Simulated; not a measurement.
# Barriers and T(E) in SiC/AlN/TiC, part 3 of 5

Wanted: barrier heights, local density of states and T(E) for SiC/AlN/TiC. The semiconductor is SiC zinc blende(111), undoped, with its far face capped by hydrogen, and the metal is TiC rock salt(111), with AlN zinc blende(111) between them (whole bilayers). After relaxation the nearest pair at the metal is C–Al at 1.96 Å, along the normal. The common net has a side of 3.104 Å, which strains the semiconductor by +0.2 %, the layer between by -0.2 % and the metal by +1.4 %, against typed lattice constants near PBE's. The first steps treat the bulk crystals alone.

PBE DFT, plane waves, PAW files (the session's first sound run).

So far. Step 4 (Relaxation): The largest force component on a free atom ends at 0.011 eV/Å. The work functions of the outer faces are 2.04 and 6.67 eV.

## 5. The contact's transmission, atomic planes in the barrier 4, gap between the electrodes 7.02 Å

This step: PBE DFT, plane waves, PAW files; ballistic transmission by layer matching between semi-infinite leads.

System of this step: SiC/AlN/TiC. The cell holds 33 atoms: 14 C, 7 Si, 2 N, 2 Al, 7 Ti and 1 H. Its edges and angles: a = 3.104 Å, b = 3.104 Å, c = 53.933 Å, α = 90.0°, β = 90.0°, γ = 120.0°. Regions: left electrode, 14 atoms (7 C and 7 Si); barrier, 4 atoms (2 N and 2 Al); right electrode, 14 atoms (7 C and 7 Ti). Vacuum lies along c.

The semiconductor is one lead and the metal the other. The lead's open channels mark its band edges against the Fermi level.

File input.yaml:

```yaml
crystal:
  lattice:
    - [3.104, 0.0, 0.0]
    - [-1.552, 2.6881428533, 0.0]
    - [0.0, 0.0, 53.9334342901]
  atoms:
    - { symbol: C, position: [0.66666667, 0.33333333, 0.150185133] }
    - { symbol: Si, position: [0.0, 0.0, 0.1618773408] }
    - { symbol: C, position: [0.0, 0.0, 0.1970482203] }
    - { symbol: Si, position: [0.33333333, 0.66666667, 0.2087404281] }
    - { symbol: C, position: [0.33333333, 0.66666667, 0.2439113076] }
    - { symbol: Si, position: [0.66666667, 0.33333333, 0.2556035154] }
    - { symbol: C, position: [0.66666667, 0.33333333, 0.2907743949] }
    - { symbol: Si, position: [0.0, 0.0, 0.3024666027] }
    - { symbol: C, position: [0.0, 0.0, 0.3376374822] }
    - { symbol: Si, position: [0.33333333, 0.66666667, 0.34932969] }
    - { symbol: C, position: [0.33333333, 0.66666667, 0.3845005695] }
    - { symbol: Si, position: [0.66666667, 0.33333333, 0.3961927773] }
    - { symbol: C, position: [0.66666667, 0.33333333, 0.4315821752] }
    - { symbol: Si, position: [0.0, 0.0, 0.4427146422] }
    - { symbol: "N", position: [0.0, 0.0, 0.4760104061] }
    - { symbol: Al, position: [0.33333333, 0.66666667, 0.4890873223] }
    - { symbol: "N", position: [0.33333333, 0.66666667, 0.523351263] }
    - { symbol: Al, position: [0.66666667, 0.33333333, 0.5365500987] }
    - { symbol: C, position: [0.66666667, 0.33333333, 0.5728795172] }
    - { symbol: Ti, position: [0.0, 0.0, 0.5919222087] }
    - { symbol: C, position: [0.33333333, 0.66666667, 0.6170242864] }
    - { symbol: Ti, position: [0.66666667, 0.33333333, 0.6400412039] }
    - { symbol: C, position: [0.0, 0.0, 0.6630581214] }
    - { symbol: Ti, position: [0.33333333, 0.66666667, 0.6860750389] }
    - { symbol: C, position: [0.66666667, 0.33333333, 0.7090919564] }
    - { symbol: Ti, position: [0.0, 0.0, 0.7321088739] }
    - { symbol: C, position: [0.33333333, 0.66666667, 0.7551257914] }
    - { symbol: Ti, position: [0.66666667, 0.33333333, 0.7781427089] }
    - { symbol: C, position: [0.0, 0.0, 0.8011596264] }
    - { symbol: Ti, position: [0.33333333, 0.66666667, 0.8241765439] }
    - { symbol: C, position: [0.66666667, 0.33333333, 0.8471934614] }
    - { symbol: Ti, position: [0.0, 0.0, 0.8702103789] }
    - { symbol: H, position: [0.66666667, 0.33333333, 0.1297896211] }
kpoints:
  mp_grid: { grid: [12, 12, 1] }
scf:
  occupations: { method: fermi_dirac, width: 0.1 }
  max_iter: 150
hamiltonian:
  xc: pbe
efield:
  axis: 3
  dipole_correction: true
output:
  transmission:
    kmesh: [18, 18]
    e_range: [-2.5, 2.5]
    de: 0.05
    leads: [[5, 7], [25, 27]]
  dos: { projected: true, e_range: [-6, 5], de: 0.05 }
  write_potential: true
  write_density: true
  volumetric_format: npy
  elf: true
```

Started as:

```console
dft run input.yaml --threads 4 --pin off --max-ram 16384MiB --backend cpu --events-out ev --progress --plain --runs-dir out
```

Numbers of over 12 decimals in the logs are rounded to 6 here.

The log of the run:

```text
[...]
Crystal: 33 atoms, lattice volume = 450.020 Å³
Basis set: ecut = 420 eV, 8737 PW (Γ)
Bands: 126, of which v1, the nominal top of the filled ones, is band 93 counted from 1 (92 counted from 0)
Symmetry: 6 space group operations
[...]
k-points: 19 of 144 (time reversal used)
[...]
SCF iter   1: F=—  HF=-27336.343283 eV  |F-HF|=—  |Δ(HF+E_count)|=         —  Δρ=5.23e-3  dr2=6.95e0  ethr=1.77e-3  p=-0.065 e·Å  D=-2.61e-2 V/Å  ΔV_dip=1.41 eV  dr2_dipole=3.65e0  V_vac-E_F(+/−)=4.42/3.00 eV  ⟨swp⟩=10.8  Hψ=12954  notcnv=0  defer=69
[...]
SCF iter  22: F=-27336.223321 eV  HF=-27336.223321 eV  |F-HF|=6.22e-8  |Δ(HF+E_count)|=   8.86e-9  Δρ=1.75e-6  dr2=6.51e-8  ethr=5.41e-11  p=-0.082 e·Å  D=-3.28e-2 V/Å  ΔV_dip=1.77 eV  dr2_dipole=5.71e-9  V_vac-E_F(+/−)=4.51/2.76 eV  ⟨swp⟩=22.3  Hψ=12395  notcnv=0
WARN: efield: at this solve's end the planar-averaged density reaches 9.56e-4 e/Å³ inside the ramp window [0.9315, 0.0685] (bound 1e-5 e/Å³); the window's nearer edge stands 3.30 Å from this solve's nearest atom along the axis. Its work functions, free energy, forces, stress, dipole, levels and responses can be off, and this figure does not tell by how much. The cell may have no vacuum along `efield.axis`. A short vacuum, a low `basis.ecutwfc` or `basis.ecutrho_ratio` and negative occupations (`scf.occupations.method`) can put density there. See the manual's quickstart, § The vacuum guard
SCF 1 converged in 22 iterations: F = -27336.223321 eV  dr2 = 6.51e-8
[...]
transmission: 164 of 1628 steps passed
transmission: 328 of 1628 steps passed
[...]
transmission: 1628 of 1628 steps passed
WARN: The output density's exchange-correlation potential varies sharply where the density is thin. Do not read a vacuum level from v_tot or v_xc, or from such a field of the output density. On a cell that repeats whose density bears no net charge and no dipole along the vacuum's axis use v_es (v_loc + v_h of the components); under efield.dipole_correction with no amplitude use v_es + v_field, which holds any externa [...]
SCF converged after 22 iterations
Free energy (F): -27336.223321 eV
[...]
Internal energy: -27335.953885 eV  (E = F + TS)
E sigma→0 (E₀):  -27336.088603 eV
Entropy (-TS):   -0.269436 eV (-8.165 meV/atom)
Fermi energy:    8.209031 eV
Dipole field:    D = -0.032725 V/Å  (p = -0.081385 e·Å, saw-weighted, corrected)
Work function:   Φ+ = 4.5089 eV (in doubt: plateau slope 1.1e-1 eV/Å)   Φ− = 2.7613 eV
[...]
Vacuum region:   at the solve's end the planar-averaged density reaches 9.56e-4 e/Å³ inside the ramp window [0.9315, 0.0685] (bound 1e-5 e/Å³)
[...]
--- Band table (eV; the first three rows and the last of 19) ---
  k-point 0: bands = [... 89 lower, 8.1674, 8.6679, 8.8346, 8.8346, 9.2747, 9.2747, 9.4108, 9.4108, ... 29 higher]
  k-point 1: bands = [... 89 lower, 8.0513, 8.2291, 8.6684, 8.6920, 8.8560, 9.0486, 9.2057, 9.4686, ... 29 higher]
  k-point 2: bands = [... 89 lower, 7.6882, 7.9203, 8.2011, 8.3042, 8.5780, 8.9493, 9.2555, 9.2983, ... 29 higher]
  k-point 18: bands = [... 89 lower, 6.2122, 6.6686, 7.1660, 8.1477, 8.5318, 10.0149, 10.3915, 10.4445, ... 29 higher]
--- Transmission ---
  basis      : 73 plane waves across, 44 finite elements along
  points     : 37, standing for a mesh of 18 x 18
  energies   : 101 from -2.500000 to 2.500000 eV about the Fermi level, 0.050000 eV apart; the leads are filled to 0.000000 eV, and channels, transmission and decay are at 0.000000 eV
  crystal 0  : C1Si1, at the sites [5, 7], period 2.5275 Å, over 15.16 Å; its Hamiltonian steps by up to 108.7 meV: too much for a lead, lay more layers or, if its atoms are ordered, name the step of that order
    offset         : up to 0.0000 Å between an atom of the period and one for which it stands
    channels       : 2.777778e-2 a spin
    conductance    : none, the energies end too early or step too widely for 300 K: set another output.transmission.e_range or a lower de, or, where they end at an eighth of basis.ecutwfc, a higher one
    slowest decay  : 0.0752 /Å at (0.4444, 0.0556)
  crystal 1  : Ti1C1, at the sites [25, 27], period 2.4828 Å, over 14.90 Å; its Hamiltonian steps by up to 11.3 meV
[...]
channels       : 3.611111e-1 a spin
[...]
slowest decay  : 0.0121 /Å at (0.4444, 0.0556)
  junction   : crystal 0 to crystal 1, 16.95 to 39.39 Å
    transmission   : 0.000000e0 a spin
[...]
```

It took 3.2 min on 4 threads of Arm Neoverse V2, shared host; peak memory 2.2 GiB; 12 min of CPU time.

The column dr2 measures how far the density is from self-consistency, as an energy; F and HF (Harris–Foulkes) agree once it is small.

Numbers from this step:

```
free energy                                         : -27336.2233 eV
Fermi energy                                        : 8.209 eV
level to which the leads are filled                 : 0 eV from the Fermi level
transmission at the Fermi level (a spin, zone mean) : 0
channels of the lower lead                          : 0.02778
channels of the upper lead                          : 0.3611
potential step in the lower lead                    : 108.7 meV
potential step in the upper lead                    : 11.3 meV
```

One spin. The transmission, zone mean by energy, zero at the Fermi level:

energy (eV), transmission, zone mean and a bar:
```
   -2.400     0.0484 #####################
   -2.200     0.0148 #######
   -2.000     0.0050 ##
   -1.800     0.0019 #
   -1.600     0.0004 
   -1.400     0.0000 
   -1.200     0.0000 
   -1.000     0.0000 
   -0.800     0.0000 
   -0.600     0.0000 
   -0.400     0.0000 
   -0.200     0.0000 
    0.000     0.0000 
    0.200     0.0010 
    0.400     0.0015 #
    0.600     0.0018 #
    0.800     0.0021 #
    1.000     0.0035 ##
    1.200     0.0046 ##
    1.400     0.0062 ###
    1.600     0.0113 #####
    1.800     0.0197 #########
    2.000     0.0319 ##############
    2.200     0.0472 #####################
    2.400     0.0679 ##############################
```

One spin. Table of open channels, zone mean by energy, zero at the Fermi level:

| energy (eV) | lower lead | upper lead |
| --- | --- | --- |
| -2.400 | 0.824 | 1.92 |
| -2.200 | 0.620 | 2.10 |
| -2.000 | 0.435 | 1.97 |
| -1.800 | 0.287 | 1.81 |
| -1.600 | 0.102 | 1.64 |
| -1.400 | 0 | 1.33 |
| -1.200 | 0 | 1.22 |
| -1.000 | 0 | 1.04 |
| -0.800 | 0 | 0.926 |
| -0.600 | 0 | 0.722 |
| -0.400 | 0 | 0.537 |
| -0.200 | 0 | 0.370 |
| 0.000 | 0.0278 | 0.361 |
| 0.200 | 0.0648 | 0.389 |
| 0.400 | 0.120 | 0.593 |
| 0.600 | 0.176 | 0.648 |
| 0.800 | 0.213 | 0.864 |
| 1.000 | 0.306 | 0.948 |
| 1.200 | 0.343 | 1.08 |
| 1.400 | 0.361 | 1.15 |
| 1.600 | 0.472 | 1.19 |
| 1.800 | 0.528 | 1.34 |
| 2.000 | 0.602 | 1.38 |
| 2.200 | 0.639 | 1.56 |
| 2.400 | 0.843 | 1.54 |

Projected DOS an atom over height of the atomic layer and energy from the Fermi level. Layers: H C Si C Si C Si C Si C Si C Si C Si N Al N Al C Ti C Ti C Ti C Ti C Ti C Ti C Ti; projections on atoms miss part of the total, and the computed bands can run out at the top of the range; a column is the mean of 3 neighbouring layers, the last of those left over.

Ten even steps from '_' (0.00 states/eV) to '@' (2.18 states/eV), each cell a mean:
```
______________________
..........______....::
............**##@@##++
............::--++--==
________....--==##==##
____________::::==::++
____________..::--::++
______________..::..--
________________..__..
____________....____==
____________::..____==
____________........__
____________::::......
____________--------::
__......__..--++++++==
..::..::..::::==++++++
..::..::..::..::::::::
..::::::::::__--::::::
..--::::::==....::::::
..::::::::--____......
......::::::__________
..........::__________
```
Columns: height of the atomic layer (Å) from 7.94 to 45.7 (not evenly spaced); rows upwards: energy from the Fermi level (eV) from -6 to 5.

Electrostatic potential energy in the ca plane at fractional y = 0.333, with atoms of C and Si and Al and Ti and H within 0.2 Å of it. With pseudopotentials it is smooth inside the atoms' cores, unlike the true potential.

Ten even steps from '0' (-48 eV) to '9' (11 eV), each cell a mean:
```
99999998656898778999999999998767899889999998
99999986201585127999999999987777785127999997
99999985000473005999999999986787683005999996
99999996201686237999999999987776786237999997
99899998766899888999999899998777899889999998
98789999889999987889988789999999999998789999
87778999999999877789987789999999999997678999
98889999888999988899988889999989999998789999
```
Columns run along c (16.0 Å, from fractional 0.33 to 0.63 of the cell; values clipped at the 3rd and 97th percentile), rows up along a (3.1 Å). Atoms in or near the plane, at fractional coordinates: Si at (0.40, 0.67), C at (0.43, 0.67), Al at (0.54, 0.67), C at (0.57, 0.67).

Valence density in the ca plane at fractional y = 0.333, with atoms of C and Si and Al and Ti and H within 0.2 Å of it. It is the smooth field of the valence electrons, not physical close to the nuclei.

Ten steps, logarithmic in the rise over the least value, from '0' (0.1 e/Å³) to '9' (9.6 e/Å³), each cell a mean:
```
22344432111211011222112344432122235653222223
34456542000000001110013456542111268985211124
34566642000000000100013566642111269995211124
33456542000100001110013455542111258974211124
22344432112221011222112234432222234543222223
11123322223332112333210112233333322223333332
10012222234432112333100011234333332223333432
11123322123332112332111122233233322223333332
```
Columns run along c (16.0 Å, from fractional 0.41 to 0.70 of the cell), rows up along a (3.1 Å). Atoms in or near the plane, at fractional coordinates: C at (0.43, 0.67), Al at (0.54, 0.67), C at (0.57, 0.67), Ti at (0.64, 0.67).

ELF in the ca plane at fractional y = 0.333, with atoms of C and Si and Al and Ti and H within 0.2 Å of it. It is the smooth field of the valence electrons, not physical close to the nuclei.

Ten even steps from '0' (0.02) to '9' (0.92), each cell a mean:
```
45531147864467898511244311245521478886211442
01100024322798568610001100121000798568621111
00000022132897127510000000010000797138731102
11110134422798568610011100122000698678621211
46531247874457898511355311346531477875202442
89853357874113576324688622467752123421112676
99963456764101343235799622567752001100123687
79852357874124677423688522467752134531112675
```
Columns run along c (16.0 Å, from fractional 0.33 to 0.63 of the cell), rows up along a (3.1 Å). Atoms in or near the plane, at fractional coordinates: Si at (0.40, 0.67), C at (0.43, 0.67), Al at (0.54, 0.67), C at (0.57, 0.67).

The semiconductor's channels close between -1.55 and -0.10 eV. In the worse lead the potential repeats within 109 meV, which the program flags as too much for a lead, so a field runs through the lead, as a polar stacking gives, or the lead is short. At one or more of this run's solves the program warned of density in the dipole ramp over its bound, where dipole, forces and levels can be off.

(Part 3 of 5 ends here.)

[Logs are printed without paths, hosts, clocks, repeated set-up lines and the standing remarks that a program may print on its own settings, such as how far it seeks lower states.]

[Hosts, paths, dates, database ids (printed as entryN), source tags and the programs' standing remarks are cut or masked in the printed files.]
